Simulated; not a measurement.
## Simulated STM of Ir(110)-(2x1)-As, longbridge site

What would an STM show on Ir(110)-(2x1)-As, longbridge site at several biases?

Calculated with an electronic-structure code; plane-wave DFT, PBE, built-in PAW, in the first sound run; inputs show where later runs differ.

## (1) Set-up

The cell holds 11 atoms: 10 Ir and 1 As. Cell: a = 3.840 Å, b = 5.431 Å, c = 24.259 Å, α = 90.0°, β = 90.0°, γ = 90.0°. Vacuum lies along c.

## (2) Relaxing the slab

The structure is relaxed first, because levels and dipoles at a surface follow the positions of the outer atoms.

Input file input.yaml:

```yaml
crystal:
  lattice:
    - [3.84, 0.0, 0.0]
    - [0.0, 5.4305800795, 0.0]
    - [0.0, 0.0, 24.2592407916]
  atoms:
    - { symbol: Ir, position: [0.0, 0.0, 0.3503819461] }
    - { symbol: Ir, position: [0.0, 0.5, 0.3503819461] }
    - { symbol: Ir, position: [0.5, 0.25, 0.4063459819] }
    - { symbol: Ir, position: [0.5, 0.75, 0.4063459819] }
    - { symbol: Ir, position: [0.0, 0.0, 0.4623100177] }
    - { symbol: Ir, position: [0.0, 0.5, 0.4623100177] }
    - { symbol: Ir, position: [0.5, 0.25, 0.5182740535] }
    - { symbol: Ir, position: [0.5, 0.75, 0.5182740535] }
    - { symbol: Ir, position: [0.0, 0.0, 0.5742380893] }
    - { symbol: Ir, position: [0.0, 0.5, 0.5742380893] }
    - { symbol: As, position: [0.5, 0.0, 0.6496180539] }
kpoints:
  mp_grid: { grid: [7, 5, 1] }
hamiltonian:
  xc: pbe
scf:
  occupations: { method: fermi_dirac, width: 0.1 }
  convergence: { dr2_threshold: 1.0e-08 }
efield:
  axis: 3
  dipole_correction: true
  ramp_position: 0.97
  ramp_width: 0.06
relax:
  f_tol: 0.015
  max_steps: 90
  constraints: [{ sites: [0, 1, 2, 3] }]
output:
  write_potential: true
  write_density: true
  volumetric_format: npy
```

Started as:

```sh
dft run input.yaml --threads 4 --pin off --max-ram 6144MiB --backend cpu --events-out ev --progress --plain --runs-dir out
```

Numbers of over 12 decimals in the logs are rounded to 6 here.

The program printed:

```text
Engine: dft, aarch64-unknown-linux-gnu
Pseudopotentials: kind: paw
Pseudopotential: Ir, paw, valence charge 17, recommended cutoff 420 eV (normal), Ir.paw
Pseudopotential: As, paw, valence charge 15, recommended cutoff 420 eV (normal), As.paw
Functional definition: PBE
  parameter kappa = 0.804
  parameter beta = 0.066725
  exchange = pbe_x(kappa = kappa, mu = beta*pi^2/3)
  correlation = pbe_c(beta = beta)
Crystal: 11 atoms, lattice volume = 505.888 Å³
Basis set: ecut = 420 eV, 9923 PW (Γ), exchange–correlation on 54×80×360 points (8 copies of the dense FFT grid, shifted against one another)
Bands: 111, of which v1, the nominal top of the filled ones, is band 93 counted from 1 (92 counted from 0)
Symmetry: 4 space group operations
Space group: Pmm2 (ITA 25), of the structure as read, at distance tolerance 8.0e-5 Å
k-points: 12 of 35
Non-local potential: Ir, projectors of the file, l = 0: 3, l = 1: 2, l = 2: 2, l = 3: 1
Non-local potential: As, projectors of the file, l = 0: 2, l = 1: 2, l = 2: 3, l = 3: 1
PAW form: soft (Blöchl's): semilocal exchange-correlation on the pseudo side does not see the compensation charge
PAW one-centre angular grid: Ir, 590 points (default); XC on 64 Gauss nodes
PAW one-centre angular grid: As, 590 points (default); XC on 64 Gauss nodes
Initial density: superposition of atomic densities (neutral atoms: chi_scale 0, normalization atom), corrected by the library's trained network
Initial wavefunctions: pseudopotential atomic-orbital guess
Functional: x = pbe(κ = 0.804, μ = 0.219515), c = pbe(β = 0.066725)
SCF iter   1: F=—  HF=-124202.635904 eV  |F-HF|=—  |Δ(HF+E_count)|=         —  Δρ=6.43e-3  dr2=1.24e0  ethr=1.77e-3  p=0.064 e·Å  D=2.27e-2 V/Å  ΔV_dip=-0.55 eV  dr2_dipole=3.07e-1  V_vac-E_F(+/−)=4.33/4.88 eV  ⟨swp⟩=7.6  Hψ=5560  notcnv=0  defer=8
efield: sawtooth ramp at fractional position 0.9700 (set: `efield.ramp_position`, or a place that a band, a saddle search or an elastic batch's reference lends), width 0.0600; the density the first Hamiltonian is built on has a dipole p = 0.064 e·Å; the dipole correction subtracts the counter field D = 2.27e-2 V/Å, which shifts the + side's vacuum level by -0.55 eV against the − side's; the planar-averaged density in the ramp window peaks in size at 1.4e-5 e/Å³
preconditioner: auto → LDOS  [metal: Δε(μ)=0.043 eV  Ē_g=5.780 eV  σ=0.100 eV  W_gap=0.11  n_scr=108 (ndim 8)  ℏωp=16.1 eV  f_vac=0.598  D(μ)=14.63/eV (n_scr^D=108)  β→1.0]
SCF iter   2: F=—  HF=-124202.613804 eV  |F-HF|=—  |Δ(HF+E_count)|=   2.21e-2  Δρ=2.43e-3  dr2=2.49e-2  ethr=6.68e-4  p=0.050 e·Å  D=1.80e-2 V/Å  ΔV_dip=-0.44 eV  dr2_dipole=4.91e-5  V_vac-E_F(+/−)=4.61/5.05 eV  ⟨swp⟩=2.4  Hψ=1628  notcnv=0  defer=21
SCF iter   3: F=—  HF=-124202.610514 eV  |F-HF|=—  |Δ(HF+E_count)|=   3.29e-3  Δρ=1.30e-3  dr2=1.67e-2  ethr=1.34e-5  p=0.052 e·Å  D=1.85e-2 V/Å  ΔV_dip=-0.45 eV  dr2_dipole=1.60e-3  V_vac-E_F(+/−)=4.62/5.06 eV  ⟨swp⟩=3.2  Hψ=2912  notcnv=0  defer=21
SCF iter   4: F=—  HF=-124202.607939 eV  |F-HF|=—  |Δ(HF+E_count)|=   2.57e-3  Δρ=2.32e-4  dr2=5.03e-4  ethr=9.00e-6  p=0.053 e·Å  D=1.89e-2 V/Å  ΔV_dip=-0.46 eV  dr2_dipole=6.58e-8  V_vac-E_F(+/−)=4.63/5.09 eV  ⟨swp⟩=2.0  Hψ=1887  notcnv=0  defer=21
SCF iter   5: F=—  HF=-124202.607880 eV  |F-HF|=—  |Δ(HF+E_count)|=   5.94e-5  Δρ=7.85e-5  dr2=9.24e-5  ethr=2.72e-7  p=0.053 e·Å  D=1.89e-2 V/Å  ΔV_dip=-0.46 eV  dr2_dipole=4.60e-7  V_vac-E_F(+/−)=4.64/5.10 eV  ⟨swp⟩=2.6  Hψ=2292  notcnv=0  defer=21
SCF iter   6: F=—  HF=-124202.607895 eV  |F-HF|=—  |Δ(HF+E_count)|=   1.49e-5  Δρ=3.43e-5  dr2=1.53e-5  ethr=4.99e-8  p=0.053 e·Å  D=1.91e-2 V/Å  ΔV_dip=-0.46 eV  dr2_dipole=4.21e-7  V_vac-E_F(+/−)=4.64/5.10 eV  ⟨swp⟩=2.6  Hψ=1948  notcnv=0  defer=21
SCF iter   7: F=—  HF=-124202.607652 eV  |F-HF|=—  |Δ(HF+E_count)|=   2.42e-4  Δρ=1.29e-5  dr2=2.37e-6  ethr=8.27e-9  p=0.054 e·Å  D=1.92e-2 V/Å  ΔV_dip=-0.47 eV  dr2_dipole=2.92e-8  V_vac-E_F(+/−)=4.64/5.11 eV  ⟨swp⟩=2.0  Hψ=1828  notcnv=0  defer=21
SCF iter   8: F=—  HF=-124202.607653 eV  |F-HF|=—  |Δ(HF+E_count)|=   6.04e-7  Δρ=5.31e-6  dr2=2.45e-7  ethr=1.28e-9  p=0.054 e·Å  D=1.92e-2 V/Å  ΔV_dip=-0.47 eV  dr2_dipole=5.63e-9  V_vac-E_F(+/−)=4.64/5.11 eV  ⟨swp⟩=2.0  Hψ=1892  notcnv=0  defer=21
SCF iter   9: F=—  HF=-124202.607653 eV  |F-HF|=—  |Δ(HF+E_count)|=   6.52e-8  Δρ=1.39e-6  dr2=2.24e-8  ethr=1.33e-10  p=0.054 e·Å  D=1.92e-2 V/Å  ΔV_dip=-0.47 eV  dr2_dipole=2.33e-9  V_vac-E_F(+/−)=4.64/5.11 eV  ⟨swp⟩=3.0  Hψ=2650  notcnv=0  defer=21
SCF iter  10: F=-124202.607653 eV  HF=-124202.607653 eV  |F-HF|=7.03e-9  |Δ(HF+E_count)|=   3.94e-8  Δρ=5.49e-7  dr2=3.33e-9  ethr=5.41e-12  p=0.054 e·Å  D=1.92e-2 V/Å  ΔV_dip=-0.47 eV  dr2_dipole=4.49e-10  V_vac-E_F(+/−)=4.64/5.11 eV  ⟨swp⟩=9.8  Hψ=8997  notcnv=0
SCF 1 converged in 10 iterations: F = -124202.607653 eV  dr2 = 3.33e-9
  greatest PAW one-centre occupation: 1.000 electrons in one spin orbital (limit 2), on the Ir atom at site 4 (counted from 0), in its partial waves of l = 0
relax step   1: F+E_penalty+E_count = -124202.60765303 eV  Δ(F+E_penalty+E_count) = +0.000e0 eV  max|allowed force component| = 2.464e0 eV/Å  Δτ_max = 0.0000 Å  (10 SCF iters, accepted)
Initial density: handed on by an earlier stage of this run
Initial wavefunctions: those handed on with the density
iter 1 solved again at ethr=1.05e-4 eV; its pass at ethr=3.10e-3 eV (dr2=1.94e-1 eV) is discarded
SCF iter   1: F=—  HF=-124203.177923 eV  |F-HF|=—  |Δ(HF+E_count)|=         —  Δρ=5.78e-3  dr2=1.80e-1  ethr=1.05e-4  p=0.054 e·Å  D=1.92e-2 V/Å  ΔV_dip=-0.47 eV  dr2_dipole=9.61e-3  V_vac-E_F(+/−)=4.63/5.10 eV  ⟨swp⟩=1.8  Hψ=4949  notcnv=0  defer=22
efield: sawtooth ramp at fractional position 0.9700 (set: `efield.ramp_position`, or a place that a band, a saddle search or an elastic batch's reference lends), width 0.0600; the density the first Hamiltonian is built on has a dipole p = 0.054 e·Å; the dipole correction subtracts the counter field D = 1.92e-2 V/Å, which shifts the + side's vacuum level by -0.47 eV against the − side's; the planar-averaged density in the ramp window peaks in size at 1.6e-6 e/Å³
preconditioner: auto → LDOS  [metal: Δε(μ)=0.026 eV  Ē_g=5.912 eV  σ=0.100 eV  W_gap=0.06  n_scr=108 (ndim 8)  ℏωp=16.1 eV  f_vac=0.603  D(μ)=14.09/eV (n_scr^D=96)  β→1.0]
SCF iter   2: F=—  HF=-124203.171438 eV  |F-HF|=—  |Δ(HF+E_count)|=   6.48e-3  Δρ=2.01e-3  dr2=4.13e-2  ethr=9.75e-5  p=0.057 e·Å  D=2.06e-2 V/Å  ΔV_dip=-0.50 eV  dr2_dipole=4.50e-5  V_vac-E_F(+/−)=4.55/5.04 eV  ⟨swp⟩=2.2  Hψ=2062  notcnv=0  defer=22
[...]
SCF iter   8: F=—  HF=-124203.293318 eV  |F-HF|=—  |Δ(HF+E_count)|=   2.38e-7  Δρ=2.41e-6  dr2=8.02e-8  ethr=1.75e-10  p=0.063 e·Å  D=2.26e-2 V/Å  ΔV_dip=-0.55 eV  dr2_dipole=8.77e-10  V_vac-E_F(+/−)=4.42/4.97 eV  ⟨swp⟩=2.3  Hψ=2168  notcnv=0  defer=25
SCF iter   9: F=-124203.293318 eV  HF=-124203.293318 eV  |F-HF|=3.17e-8  |Δ(HF+E_count)|=   2.71e-8  Δρ=6.76e-7  dr2=3.67e-9  ethr=5.41e-12  p=0.063 e·Å  D=2.26e-2 V/Å  ΔV_dip=-0.55 eV  dr2_dipole=1.81e-13  V_vac-E_F(+/−)=4.42/4.97 eV  ⟨swp⟩=8.2  Hψ=9689  notcnv=0
SCF 3 converged in 9 iterations: F = -124203.293318 eV  dr2 = 3.67e-9
relax step   3: F+E_penalty+E_count = -124203.29331759 eV  Δ(F+E_penalty+E_count) = -1.321e-1 eV  max|allowed force component| = 1.810e-1 eV/Å  Δτ_max = 0.1992 Å  (9 SCF iters, accepted)
[...]
relax step   4: F+E_penalty+E_count = -124203.30111501 eV  Δ(F+E_penalty+E_count) = -7.797e-3 eV  max|allowed force component| = 6.286e-2 eV/Å  Δτ_max = 0.0554 Å  (8 SCF iters, accepted)
[...]
relax step   5: F+E_penalty+E_count = -124203.30146411 eV  Δ(F+E_penalty+E_count) = -3.491e-4 eV  max|allowed force component| = 1.104e-1 eV/Å  Δτ_max = 0.0097 Å  (8 SCF iters, accepted)
SCF iter   1: F=—  HF=-124203.302289 eV  |F-HF|=—  |Δ(HF+E_count)|=         —  Δρ=3.14e-4  dr2=4.91e-4  ethr=7.45e-6  p=0.062 e·Å  D=2.21e-2 V/Å  ΔV_dip=-0.54 eV  dr2_dipole=7.59e-5  V_vac-E_F(+/−)=4.41/4.94 eV  ⟨swp⟩=2.0  Hψ=2345  notcnv=0  defer=24
efield: sawtooth ramp at fractional position 0.9700 (set: `efield.ramp_position`, or a place that a band, a saddle search or an elastic batch's reference lends), width 0.0600; the density the first Hamiltonian is built on has a dipole p = 0.062 e·Å; the dipole correction subtracts the counter field D = 2.21e-2 V/Å, which shifts the + side's vacuum level by -0.54 eV against the − side's; the planar-averaged density in the ramp window peaks in size at 2.4e-6 e/Å³
preconditioner: auto → LDOS  [metal: Δε(μ)=0.020 eV  Ē_g=6.019 eV  σ=0.100 eV  W_gap=0.05  n_scr=108 (ndim 8)  ℏωp=16.1 eV  f_vac=0.611  D(μ)=13.38/eV (n_scr^D=96)  β→1.0]
SCF iter   2: F=—  HF=-124203.302235 eV  |F-HF|=—  |Δ(HF+E_count)|=   5.46e-5  Δρ=1.47e-4  dr2=2.66e-4  ethr=2.65e-7  p=0.063 e·Å  D=2.24e-2 V/Å  ΔV_dip=-0.54 eV  dr2_dipole=4.47e-6  V_vac-E_F(+/−)=4.41/4.95 eV  ⟨swp⟩=3.3  Hψ=2773  notcnv=0  defer=25
SCF iter   3: F=—  HF=-124203.302207 eV  |F-HF|=—  |Δ(HF+E_count)|=   2.79e-5  Δρ=5.70e-5  dr2=3.71e-5  ethr=1.44e-7  p=0.062 e·Å  D=2.23e-2 V/Å  ΔV_dip=-0.54 eV  dr2_dipole=2.34e-7  V_vac-E_F(+/−)=4.41/4.95 eV  ⟨swp⟩=2.2  Hψ=2155  notcnv=0  defer=25
SCF iter   4: F=—  HF=-124203.302182 eV  |F-HF|=—  |Δ(HF+E_count)|=   2.47e-5  Δρ=1.50e-5  dr2=1.78e-6  ethr=2.00e-8  p=0.062 e·Å  D=2.23e-2 V/Å  ΔV_dip=-0.54 eV  dr2_dipole=2.90e-8  V_vac-E_F(+/−)=4.41/4.95 eV  ⟨swp⟩=2.3  Hψ=1965  notcnv=0  defer=25
SCF iter   5: F=—  HF=-124203.301944 eV  |F-HF|=—  |Δ(HF+E_count)|=   2.38e-4  Δρ=4.93e-6  dr2=3.11e-7  ethr=9.62e-10  p=0.062 e·Å  D=2.24e-2 V/Å  ΔV_dip=-0.54 eV  dr2_dipole=1.38e-8  V_vac-E_F(+/−)=4.41/4.95 eV  ⟨swp⟩=2.0  Hψ=2111  notcnv=0  defer=25
SCF iter   6: F=—  HF=-124203.301945 eV  |F-HF|=—  |Δ(HF+E_count)|=   3.17e-7  Δρ=1.18e-6  dr2=1.25e-8  ethr=1.68e-10  p=0.063 e·Å  D=2.24e-2 V/Å  ΔV_dip=-0.54 eV  dr2_dipole=4.01e-14  V_vac-E_F(+/−)=4.41/4.95 eV  ⟨swp⟩=2.0  Hψ=2071  notcnv=0  defer=25
SCF iter   7: F=-124203.301945 eV  HF=-124203.301945 eV  |F-HF|=1.00e-8  |Δ(HF+E_count)|=   1.23e-8  Δρ=4.39e-7  dr2=1.99e-9  ethr=5.41e-12  p=0.063 e·Å  D=2.24e-2 V/Å  ΔV_dip=-0.54 eV  dr2_dipole=1.67e-10  V_vac-E_F(+/−)=4.41/4.95 eV  ⟨swp⟩=10.0  Hψ=9278  notcnv=0
SCF 6 converged in 7 iterations: F = -124203.301945 eV  dr2 = 1.99e-9
relax step   6: F+E_penalty+E_count = -124203.30194482 eV  Δ(F+E_penalty+E_count) = -4.807e-4 eV  max|allowed force component| = 9.864e-3 eV/Å  Δτ_max = 0.0081 Å  (7 SCF iters, accepted)
NSCF: frozen V_eff on 12 k-points
the band table was solved once a step of the walk had ended and its energy, with any forces and stress, was formed, with the checks that follow a solve (6930 applications of the Hamiltonian). They found nothing against the state; the energy, forces and stress were not computed again (output.eigenvalues in the input reference)
WARN: The output density's exchange-correlation potential varies sharply where the density is thin. Do not read a vacuum level from v_tot or v_xc, or from such a field of the output density. On a cell that repeats whose density bears no net charge and no dipole along the vacuum's axis use v_es (v_loc + v_h of the components); under efield.dipole_correction with no amplitude use v_es + v_field, which holds any externa [...]
SCF converged after 7 iterations
Free energy (F): -124203.301945 eV
Harris-Foulkes:  -124203.301945 eV  (|F-HF|=1.00e-8)
Internal energy: -124202.858585 eV  (E = F + TS)
E sigma→0 (E₀):  -124203.080265 eV
Entropy (-TS):   -0.443360 eV (-40.305 meV/atom)
Fermi energy:    4.460067 eV
Dipole field:    D = 0.022381 V/Å  (p = 0.062570 e·Å, saw-weighted, corrected)
Work function:   Φ+ = 4.4064 eV   Φ− = 4.9493 eV
Levels:          The Fermi level and band energies are counted from a zero that moves with the ramp; work functions are not
--- Per-component energies (eV) ---
  E_band       = -4707.347068
  E_kinetic    = 6321.127762
  E_local      = -299117.740526  (includes V_loc(G=0)·N_el)
  E_nonlocal   = 60.943575
  E_hartree    = 146590.250887
  E_xc         = -2748.984202
  E_vxc        = -3066.371580  (∫ρ·V_xc dr)
  E_paw        = -94070.234767  (= ΣΔE_a)
  E_vpaw       = -2088.271809  (= ΣTr[D̂ρ^β])
  E_aug_tail   = 0.000573  (compensation charges beyond the density's cutoff)
  E_efield     = 0.000700  (sawtooth field / dipole correction)
  E_vefield    = 2.456323  (∫n·V_field dr)
  E_ewald      = 118761.777414
  E_smearing   = -0.443360  (= −TS)
  E_closure    = -0.000000  (closes the sum)
  Σ components = -124203.301945   (vs F -124203.301945, Δ=0.00e0)
--- Forces (eV/Å), atoms counted from 1 ---
  atom   1  Ir     0.00000000     0.00000000     1.14381989
  atom   2  Ir     0.00000000     0.00000000     1.17702094
  atom   3  Ir     0.00000000    -0.05780857    -1.16046614
  atom   4  Ir     0.00000000     0.05780857    -1.16046614
  atom   5  Ir     0.00000000     0.00000000     0.00475289
  atom   6  Ir     0.00000000     0.00000000    -0.00986393
  atom   7  Ir     0.00000000     0.00423761     0.00183047
  atom   8  Ir     0.00000000    -0.00423761     0.00183047
  atom   9  Ir     0.00000000     0.00000000    -0.00009142
  atom  10  Ir     0.00000000     0.00000000     0.00220856
  atom  11  As     0.00000000     0.00000000    -0.00056710
  max |Σ_I F_I| component: 8.49e-6 eV/Å
--- Band table (eV; the first three rows and the last of 12) ---
  k-point 0: bands = [... 89 lower, 4.4502, 4.4746, 4.6658, 4.9568, 5.0101, 5.0803, 5.2030, 5.2668, ... 14 higher]
  k-point 1: bands = [... 89 lower, 4.2381, 4.5454, 4.5630, 4.6762, 4.7496, 4.9268, 5.0360, 5.0663, ... 14 higher]
  k-point 2: bands = [... 89 lower, 3.9871, 4.0156, 4.2038, 4.3465, 4.4705, 4.6004, 4.6812, 4.7810, ... 14 higher]
  k-point 11: bands = [... 89 lower, 3.3436, 3.6431, 4.0412, 4.0877, 4.3249, 4.3565, 4.4950, 4.5612, ... 14 higher]
--- Relaxed structure (6 steps of the walk, 6 accepted, 0 SCFs on fresh bases) ---
  F+E_penalty+E_count = -124203.30194482 eV   max|allowed force component| = 9.864e-3 eV/Å
  atoms:
    - { symbol: Ir, position: [0.0, 0.0, 0.3503819461] }
    - { symbol: Ir, position: [0.0, 0.5, 0.3503819461] }
    - { symbol: Ir, position: [0.5, 0.25, 0.406346] }
    - { symbol: Ir, position: [0.5, 0.75, 0.406346] }
    - { symbol: Ir, position: [0.0, 0.0, 0.461207] }
    - { symbol: Ir, position: [0.0, 0.5, 0.460503] }
    - { symbol: Ir, position: [0.5, 0.252795, 0.519493] }
    - { symbol: Ir, position: [0.5, 0.747205, 0.519493] }
    - { symbol: Ir, position: [0.0, 0.0, 0.573505] }
    - { symbol: Ir, position: [0.0, 0.5, 0.570471] }
    - { symbol: As, position: [0.5, 0.0, 0.631350] }
```

Wall time 1.7 min (4 threads of Arm Neoverse V2, shared host); peak memory 1.6 GiB; 6.6 min of CPU time.

The steps of the relaxation:

| step | energy less that of the first step (eV) | largest force component (eV/Å) |
| --- | --- | --- |
| 1 | 0.0000 | 2.4636 |
| 2 | -0.5536 | 1.2291 |
| 3 | -0.6857 | 0.1810 |
| 4 | -0.6935 | 0.0629 |
| 5 | -0.6938 | 0.1104 |
| 6 | -0.6943 | 0.0099 |

Forces are held to the 4 operations that the run works with; a distortion that breaks them can't arise in this run.

The atoms that moved most (Å):

| atom | dx | dy | dz | length |
| --- | --- | --- | --- | --- |
| As11 | 0.000 | 0.000 | -0.443 | 0.443 |
| Ir10 | 0.000 | 0.000 | -0.091 | 0.091 |
| Ir6 | 0.000 | 0.000 | -0.044 | 0.044 |
| Ir7 | 0.000 | 0.015 | 0.030 | 0.033 |
| Ir8 | 0.000 | -0.015 | 0.030 | 0.033 |
| Ir5 | 0.000 | 0.000 | -0.027 | 0.027 |
| Ir9 | 0.000 | 0.000 | -0.018 | 0.018 |

Final coordinates:

```cif
data_structure
_symmetry_space_group_name_H-M 'P 1'
_symmetry_Int_Tables_number 1
_cell_length_a 3.8400
_cell_length_b 5.4306
_cell_length_c 24.2592
_cell_angle_alpha 90.000
_cell_angle_beta 90.000
_cell_angle_gamma 90.000
_cell_volume 505.89
loop_
_atom_site_label
_atom_site_type_symbol
_atom_site_fract_x
_atom_site_fract_y
_atom_site_fract_z
_atom_site_occupancy
Ir1 Ir 0.00000 0.00000 0.35038 1
Ir2 Ir 0.00000 0.50000 0.35038 1
Ir3 Ir 0.50000 0.25000 0.40635 1
Ir4 Ir 0.50000 0.75000 0.40635 1
Ir5 Ir 0.00000 0.00000 0.46121 1
Ir6 Ir 0.00000 0.50000 0.46050 1
Ir7 Ir 0.50000 0.25280 0.51949 1
Ir8 Ir 0.50000 0.74720 0.51949 1
Ir9 Ir 0.00000 0.00000 0.57351 1
Ir10 Ir 0.00000 0.50000 0.57047 1
As11 As 0.50000 0.00000 0.63135 1
```

This step gave:

| Quantity | Value |
| --- | --- |
| energy at zero smearing | -124203.0803 eV |
| work function, upper face | 4.406 eV |
| work function, lower face | 4.949 eV |
| dipole along the normal | 0.06257 e·Å |
| step between the vacuum levels | -0.5429 eV |

The relaxation took 6 steps and lowered the energy by 0.69 eV; the largest force on the free atoms ends at 0.0099 eV/Å.

The work function of the upper face is 4.41 eV.

(Continued in part 2 of 4.)

[Logs are printed without paths, hosts, clocks, repeated set-up lines and the standing remarks that a program may print on its own settings, such as how far it seeks lower states.]

[Hosts, paths, dates, database ids (printed as entryN), source tags and the programs' standing remarks are cut or masked in the printed files.]
